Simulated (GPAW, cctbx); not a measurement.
# How far are the atoms of CrPb from free atoms?

Question: by how much does bonding change the X-ray structure factors of CrPb, how firmly does DFT give the change, and what does a routine refinement make of it?

The start was made by putting kin elements into a known structure type; the compound need not exist, or be stable, in this form. All numbers below are calculated.

**1. Find the equilibrium geometry**

The density hangs on the geometry, so cell and atoms are relaxed first, with the symmetry held. The cutoff is set higher than for the density because stress converges slowly with plane waves.

Settings: GPAW 26.7.0, PBE, 570 eV, 7×7×7 k-points, Fermi–Dirac width 0.1 eV, spin-polarised, BFGS to 0.03 eV/Å.

```text
cell
1.0
    -1.504000000    2.605004415    0.000000000
    -3.008000000    0.000000000    0.000000000
    -1.504000000    0.868334805    5.496666667
Pb Cr
1 1
Direct
0.500000000 0.500000000 0.500000000
0.000000000 0.000000000 0.000000000
```

```console
$ OMP_NUM_THREADS=1 mpirun -n 4 gpaw python run.py > gpaw.log
```

```text
BFGS:    0      -11.238549        2.322438
BFGS:    1      -11.393697        1.876601
BFGS:    2      -11.768093        1.230665
BFGS:    3      -11.824902        1.257014
...
BFGS:    7      -11.973456        0.090014
BFGS:    8      -11.974485        0.031515
BFGS:    9      -11.974658        0.007274
cell  3.4264 3.4264 4.9540  69.77 69.77 60.00
volume 46.178 A^3, largest force 0.000 eV/A, largest stress 0.05 GPa
```

The cell moved far, while the k-mesh and basis were chosen for the start, so the final shape may be somewhat biased.

After 9 steps the volume has changed by +7.2 % and the energy by -0.736 eV; the largest stress left is 0.05 GPa. It took 2 min on 4 cores of AMD EPYC 9R14 (Zen 4) (shared host), peak memory 1.4 GiB.

Relaxed structure: R-3m (no. 166), a = 3.4264 Å, b = 3.4264 Å, c = 13.6258 Å, α = 90.00°, β = 90.00°, γ = 120.00°.

| atom | mult. | x | y | z |
| --- | --- | --- | --- | --- |
| Pb1 | 3 | 1/3 | 2/3 | 1/6 |
| Cr1 | 3 | 0 | 0 | 0 |

**2. Density and charge transfer**

X-rays see the whole electron density, so the PAW density is rebuilt with its core regions. Subtracting spherical free atoms from the same code cancels the cores and leaves the deformation density Δρ, the part due to bonding.

Settings: PBE, 450 eV, 8×8×8 k-points, Fermi–Dirac width 0.1 eV, spin-polarised; primitive cell of 2 atoms.

```console
$ OMP_NUM_THREADS=1 mpirun -n 4 gpaw python run.py > gpaw.log
```

```text
|iter:   1|       0s |  -13.012620 | -0.03 |       |  +2.9917|
|iter:   2|       1s |  -12.105902 | -1.65 | -0.73 |  +3.0143|
|iter:   3|       2s |  -11.690653 | -1.68 | -0.85 |  +3.2323|
...
|iter:  10|       8s |  -11.944507c| -6.31 | -3.90 |  +4.0469|
|iter:  11|       9s |  -11.944506c| -7.25 | -4.37c|  +4.0466|
|iter:  12|       9s |  -11.944506c| -7.68c| -4.97c|  +4.0466|
```

```text
gpts.py:43: UserWarning: Initial realspace grid (18,18,25) inconsistent with symmetries.
gpts.py:43: UserWarning: Initial realspace grid (18,18,25) inconsistent with symmetries.
gpts.py:43: UserWarning: Initial realspace grid (18,18,25) inconsistent with symmetries.
gpts.py:43: UserWarning: Initial realspace grid (18,18,25) inconsistent with symmetries.
gpts.py:70: UserWarning: Using symmetrized grid: (25,25,25).
gpts.py:70: UserWarning: Using symmetrized grid: (25,25,25).
gpts.py:70: UserWarning: Using symmetrized grid: (25,25,25).
gpts.py:70: UserWarning: Using symmetrized grid: (25,25,25).
grid (50, 50, 50)  electrons 106.000  moved by bonding 0.355 e
deformation density beyond 0.5 A of the nuclei: max 0.037, min -0.130 e/A^3
atom        x       y       z   Voronoi charge  moment
Pb1    0.5000  0.5000  0.5000     -0.057      -0.05
Cr2    0.0000  0.0000  0.0000      0.057       3.50
mean inner potential of superposed free atoms 20.883 V
total magnetic moment 4.047 muB
```

Deformation density in a plane through the shortest contact of the Pb atom at the origin, in 0.01 e/Å³ (clipped at ±99); x from -1.6 to 4.6 Å, y from 2.4 down to -2.4 Å:

```text
 -1  -3   1   2   0  -6  -9  -4  -4   0   3   3  -3   0  -2  -2
 -4  -2   1   2   1  -1  -3  -4  -2   0   2   3   1  -2  -3  -3
  0   0   1   1   2   2   1   0   0   1   2   3   3   3   1   0
  1   1   0   0   1   3   3   2   1   0   0   1   2   2   2   1
  2   1  -2  -3  -3  -2   3   3   2  -1  -3  -4  -2   0   1   1
  2   2  -3  -1   .  -3  -1   3   2  -2  -5   . -10  -3   1   2
  3   3  -3   .   .   0  -2   3   2  -2  -8   .   .  -4   1   3
  3   3  -3  -1   .  -1  -2   2   2  -2  -8   .  -5  -3   1   3
  2   3   2  -2  -3  -4  -1   1   2   0  -2  -3  -4  -2   1   3
  2   3   3   3   1   0   0   1   1   2   2   1   0   0   1   2
  0   0   2   3   2   1   0   0   0   2   3   3   2   1   0   0
 -3  -4  -2   0   1   1   0  -3  -3  -3   0   3   3   1  -2  -4
 -5  -4  -9  -4   1   2   1  -2  -2   0  -3   1   3   1  -3  -5
```

Atoms in or within 0.15 Å of the plane: Pb (0.0, 0.0), Cr (3.0, 0.0) Å. Dots mark points within about 0.45 Å of a nucleus; large values next to them are atomic features.

Pb gains most (-0.06 e) and Cr loses most (+0.06 e), as electronegativity suggests. Along the shortest contact from the Pb atom at the map's origin, Pb–Cr at 3.01 Å, Δρ is +0.03 e/Å³ at the midpoint and highest, +0.03, 1.42 Å from Pb (points within 0.5 Å of a nucleus left out): little piles up between the atoms, as is usual in a metallic crystal, which this run finds. Point values carry grid noise of about 0.01 e/Å³. The cell's moment is 4.05 μB; the largest inside an atomic sphere is 3.50 μB. The run needed 12 iterations, 16 s.

**3. From the density to structure factors**

The Fourier components of Δρ, added to those of the free atoms, give the static X-ray structure factors; the Mott–Bethe relation turns them into the Fourier components V of the potential that fast electrons feel.

```text
static structure factors of the conventional cell: F in electrons, V (Mott-Bethe) in volts
   h  k  l      d  |F| table  |F| free   |F| DFT   change   |V| free  |V| DFT  change %
   0  0  3  4.5419   166.224   166.172   166.288    0.116     5.343    5.263     -1.5
   1  0  1  2.8994   157.702   157.919   158.267    0.348     4.472    4.376     -2.2
   1  0 -2  2.7205   269.074   268.622   268.183   -0.439    12.091   12.199      0.9
   0  0  6  2.2710   256.400   256.014   255.033   -0.981    10.577   10.744      1.6
   1  0  4  2.2375   255.266   254.890   254.201   -0.689    10.453   10.567      1.1
   1  0 -5  2.0071   147.010   147.209   147.251    0.042     3.571    3.565     -0.2
   1  1  0  1.7132   232.579   232.425   232.333   -0.092     8.310    8.319      0.1
   1  0  7  1.6276   139.308   139.364   139.402    0.038     3.036    3.032     -0.1
   1  1  3  1.6030   138.699   138.743   138.819    0.076     2.997    2.991     -0.2
   0  0  9  1.5140   136.358   136.358   136.431    0.073     2.855    2.849     -0.2
   1  0 -8  1.4772   218.297   218.237   218.353    0.116     7.202    7.194     -0.1
   2  0 -1  1.4750   135.255   135.236   135.323    0.088     2.790    2.784     -0.2
   2  0  2  1.4497   216.417   216.365   216.332   -0.034     7.067    7.069      0.0
   1  1  6  1.3677   210.504   210.471   210.594    0.124     6.655    6.647     -0.1
```

The largest X-ray change is -0.98 e on 006, 0.4 % of |F|. For electrons V goes as (Z − F)/g², so a change of F counts against Z − F, which is small at low angle and wherever the atoms' terms cancel: |V| of 101 moves by -2.2 % (4.47 to 4.38 V) against +0.2 % in |F|. The tabulated Hartree–Fock atoms differ from the free DFT atoms by up to 0.45 e, so the choice of reference atom matters too.

**4. The functional ladder**

The same geometry is run with other functionals, to see whether the bonding signal is larger than the spread between approximations. Free atoms are LDA for LDA and PBE otherwise. Any other changed setting is in the row's label.

```csv
run,ΔF 006 (e),ΔF 104 (e),ΔF 1 0 -2 (e),q(Pb) (e),moved (e),time
PBE,-0.981,-0.689,-0.439,-0.057,0.355,16 s
LDA,-0.973,-0.699,-0.449,-0.057,0.349,14 s
RPBE,-0.967,-0.664,-0.421,-0.060,0.357,14 s
```

At the base's settings ΔF(006) spans -0.981 to -0.967 e, a spread of 1 % of the PBE value; over the three listed reflections the spread is at most 6 %, so sign and size hold across the functionals. Times are from shared hosts.

**5. What a spherical-atom refinement makes of it**

Routine crystallography fits spherical atoms. To see the bias, intensities are simulated from tabulated atoms plus the DFT change ΔF, so that bonding alone can misfit (3046 reflections of the full sphere, merged to the counts below, to 0.4 Å, 1.5 % proportional noise plus counting noise, assumed isotropic U as listed, Δρ smeared by the mean U) and refined with cctbx over different ranges.

```
                    range  data      R1  GooF  U Pb1 (true 0.0066)  U Cr1 (true 0.0105)  largest shift (Å)  Δρ max, min (e/Å³)
                 all data   326  0.0030  0.90               0.0066               0.0105             0.0000         0.45, -0.52
 low resolution, d > 0.84    43  0.0034  1.10               0.0066               0.0105             0.0000         0.17, -0.21
     high order, d < 0.75   268  0.0030  0.88               0.0066               0.0105             0.0000         0.42, -0.47
occupancies free, d > 0.7    70  0.0030  0.97               0.0066               0.0108             0.0000         0.20, -0.37
```

With all data GooF is 0.90, so at this noise the bonding hardly shows; the top residual peak, near noise level, lies 0.50 Å from Cr and 2.65 Å from Pb. No U is off by more than 3 s.u. at low resolution. Symmetry fixes every coordinate, so the shifts are zero by construction. With Pb1 held at 1 and the scale free, the other occupancies refine to Cr1 1.004(0.004), within three s.u. of full.

**6. Answer**

Bonding moves 0.35 e in the primitive cell of CrPb and changes the structure factors of the conventional cell in the table above by at most 0.98 e (006, 0.4 %). The shortest bond, Pb–Cr, has Δρ = +0.03 e/Å³ at its midpoint, with no localised bond charge. At the base's settings ΔF(006) spans -0.981 to -0.967 e, a spread of 1 % of the PBE value; over the three listed reflections the spread is at most 6 %, so sign and size hold across the functionals. With all data GooF is 0.90, so at this noise the bonding hardly shows. Limits: static density, frozen cores, no spin–orbit coupling; a ferromagnetic start is the only order tried, and the real ground state may be antiferromagnetic or insulating.

[Outputs are excerpts: Python notices, other lines and further rows are left out; steps that failed or that the build refused (PBEsol, TPSS) are not shown.]

[Logs are printed without paths, hosts, clocks, repeated set-up lines and the standing remarks that a program may print on its own settings, such as how far it seeks lower states.]
